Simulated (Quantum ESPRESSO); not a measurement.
# Easy axis of FePt (c/a = 1.530) with Quantum ESPRESSO

Wanted: the anisotropy energy of FePt (c/a = 1.530) and its cost.

Program: Quantum ESPRESSO 7.5. Level of theory: PBE; plane waves with PseudoDojo 0.4.1 SR PBE standard potentials, then spin–orbit coupling on the fully relativistic files of the same set. Results are calculated unless marked as measured.

Report form: the programs' logs are mostly left out.

### 1. Set-up

Symmetry: P4/mmm, No. 123, tetragonal system. Conventional cell: a = 2.621 Å, b = 2.621 Å, c = 4.010 Å, α = 90.00°, β = 90.00°, γ = 90.00°. Nearest to Fe lie 4 Fe at 2.62 Å and 8 Pt at 2.73 Å. Nearest to Pt lie 4 Pt at 2.62 Å and 8 Fe at 2.73 Å. Farther neighbours are not listed.

The lattice constants were typed from memory of published values and not checked against a source; the cell is strained from them at fixed volume.

### 2. Collinear run on scalar-relativistic files

Contents of pw.in:

```
&CONTROL
  calculation = 'scf'
  prefix = 'pwscf'
  outdir = './tmp'
  pseudo_dir = './pseudo'
  disk_io = 'low'
/
&SYSTEM
  ibrav = 0
  celldm(1) = 8
  nat = 2
  ntyp = 2
  ecutwfc = 76
  nbnd = 26
  occupations = 'smearing'
  smearing = 'fd'
  degauss = 0.00367493
  nspin = 2
  starting_magnetization(1) = 0.175
  starting_magnetization(2) = 0
/
&ELECTRONS
  conv_thr = 4d-11
  electron_maxstep = 150
  mixing_beta = 0.3
/
ATOMIC_SPECIES
Fe     55.8450 Fe.upf
Pt    195.0840 Pt.upf
CELL_PARAMETERS alat
   0.6191106556553    0.0000000000000    0.0000000000000
   0.0000000000000    0.6191106556553    0.0000000000000
   0.0000000000000    0.0000000000000    0.9472346685993
ATOMIC_POSITIONS crystal
Fe      0.0000000000    0.0000000000    0.0000000000
Pt      0.5000000000    0.5000000000    0.5000000000
K_POINTS automatic
10 10 10 0 0 0
```

On the command line:

```sh
> OMP_NUM_THREADS=1 mpirun -n 4 pw.x -nk 4 -in pw.in > pw.out
```

The job ended after 72 s (4 MPI ranks of Arm Neoverse V1, shared host; peak memory 0.43 GiB; 4.8 min of CPU time).

Spin moment in the atom's sphere by atom:

```tsv
atom	spin moment in the atom's sphere (μB)
Fe1	3.00
Pt2	0.31
```

This step gave:

```yaml
smearing_term_ts: 0.01098 eV
magnetization: 3.227 μB
absolute_magnetization: 3.441 μB
final_state: ferromagnetic
```

### 3. One pass along [001] on 10×10×10

Each pass runs in a folder of its own that holds a copy of a collinear save from that input. The collinear spin density is turned to the axis, and its potential is diagonalised once with spin–orbit coupling on fully relativistic PseudoDojo files; the sums over occupied states, with the smearing term, are then compared.

Contents of pass.in:

```
&CONTROL
  calculation = 'nscf'
  prefix = 'pwscf'
  outdir = './tmp'
  pseudo_dir = './pseudo_fr'
  disk_io = 'nowf'
/
&SYSTEM
  ibrav = 0
  celldm(1) = 8
  nat = 2
  ntyp = 2
  ecutwfc = 76
  nbnd = 48
  occupations = 'smearing'
  smearing = 'fd'
  degauss = 0.00367493
  noncolin = .true.
  lspinorb = .true.
  lforcet = .true.
  starting_magnetization(1) = 0.175
  angle1(1) = 0
  angle2(1) = 0
  starting_magnetization(2) = 0
  angle1(2) = 0
  angle2(2) = 0
/
&ELECTRONS
  conv_thr = 4d-11
  electron_maxstep = 150
  mixing_beta = 0.3
  startingpot = 'file'
  startingwfc = 'random'
  diago_thr_init = 1d-09
  diago_full_acc = .true.
/
ATOMIC_SPECIES
Fe     55.8450 Fe.upf
Pt    195.0840 Pt.upf
CELL_PARAMETERS alat
   0.6191106556553    0.0000000000000    0.0000000000000
   0.0000000000000    0.6191106556553    0.0000000000000
   0.0000000000000    0.0000000000000    0.9472346685993
ATOMIC_POSITIONS crystal
Fe      0.0000000000    0.0000000000    0.0000000000
Pt      0.5000000000    0.5000000000    0.5000000000
K_POINTS automatic
10 10 10 0 0 0
```

On the command line:

```sh
> OMP_NUM_THREADS=1 mpirun -n 4 pw.x -nk 4 -in pass.in > pass.out
```

Wall time 1.7 min (4 MPI ranks); peak memory 0.28 GiB.

### 4. One pass along [100] on 10×10×10

pass.in, as its differences from that of step 3:

```diff
@@ -21,6 +21,6 @@
   starting_magnetization(1) = 0.175
-  angle1(1) = 0
+  angle1(1) = 90
   angle2(1) = 0
   starting_magnetization(2) = 0
-  angle1(2) = 0
+  angle1(2) = 90
   angle2(2) = 0
```

Run time: 2.7 min. Hardware: 4 MPI ranks; peak memory 0.28 GiB; 11 min of CPU time.

### 5. One pass along [001] on 14×14×14

pass.in, as its differences from that of step 4:

```diff
@@ -21,6 +21,6 @@
   starting_magnetization(1) = 0.175
-  angle1(1) = 90
+  angle1(1) = 0
   angle2(1) = 0
   starting_magnetization(2) = 0
-  angle1(2) = 90
+  angle1(2) = 0
   angle2(2) = 0
@@ -47,2 +47,2 @@
 K_POINTS automatic
-10 10 10 0 0 0
+14 14 14 0 0 0
```

It took 3.7 min on 4 MPI ranks; peak memory 0.28 GiB; 15 min of CPU time.

### 6. One pass along [100] on 14×14×14

pass.in, as its differences from that of step 5:

```diff
@@ -21,6 +21,6 @@
   starting_magnetization(1) = 0.175
-  angle1(1) = 0
+  angle1(1) = 90
   angle2(1) = 0
   starting_magnetization(2) = 0
-  angle1(2) = 0
+  angle1(2) = 90
   angle2(2) = 0
```

Run time: 6.5 min. Hardware: 4 MPI ranks; peak memory 0.28 GiB.

### 7. The smearing term

The sum of energies times occupations is what pw.x prints as eband (for fewer than 100 k points). With Fermi–Dirac smearing the quantity to compare holds −TS as well, computed here from the energies and weights in the run's XML file (meV a cell, from the first axis, mesh 14×14×14):

```tsv
axis	plain sum	−TS	free energy
[001]	0.0000	0.0000	0.0000
[100]	4.2246	-0.2424	3.9822
```

### 8. Side by side

A pass yields neither state nor moment: for the force theorem these columns are the collinear run's. Anisotropy, by row:

```tsv
way	mesh	axis	state	energy less the first axis' (meV a primitive cell)	largest spin moment (μB)	CPU time (s)
force theorem	10x10x10	[001]	ferromagnetic	0	2.998	401.7
force theorem	10x10x10	[100]	ferromagnetic	3.649	2.998	656.6
force theorem	14x14x14	[001]	ferromagnetic	0	2.998	889.3
force theorem	14x14x14	[100]	ferromagnetic	3.982	2.998	1559
```

### 9. Outcome

```yaml
state: ferromagnetic
largest_spin_moment: 3.00 μB
easy_axis_of_those_tried_on_this_mesh: [001]
energy_along_100_less_001_force_theorem: 3.98 meV a primitive cell, 23 MJ/m³
```

In words: On 14×14×14, leaving out the smearing term would shift a difference by 0.24 meV, against 4.0 meV for the largest. On this mesh the moments prefer [001] among the axes tried. By the force theorem the difference for the second axis goes 3.6 meV on 10×10×10 and 4.0 meV on 14×14×14, settled within a tenth between the last two meshes. Shape anisotropy is not included. The moments were started parallel in the primitive cell; if the crystal orders otherwise, its anisotropy is another. The cutoff lies under the 90 Ry that these files are usually run at.

[Logs and program files are shortened in this print: banners, set-up blocks, solver, clock and traceback lines can be left out without a mark of their own.]

[Logs are printed without paths, hosts, clocks, repeated set-up lines and the standing remarks that a program may print on its own settings, such as how far it seeks lower states.]

[Hosts, paths, dates, database ids (printed as entryN), source tags and the programs' standing remarks are cut or masked in the printed files.]

[Where a cell is said to come from a database of computed structures, the database is the Materials Project.]
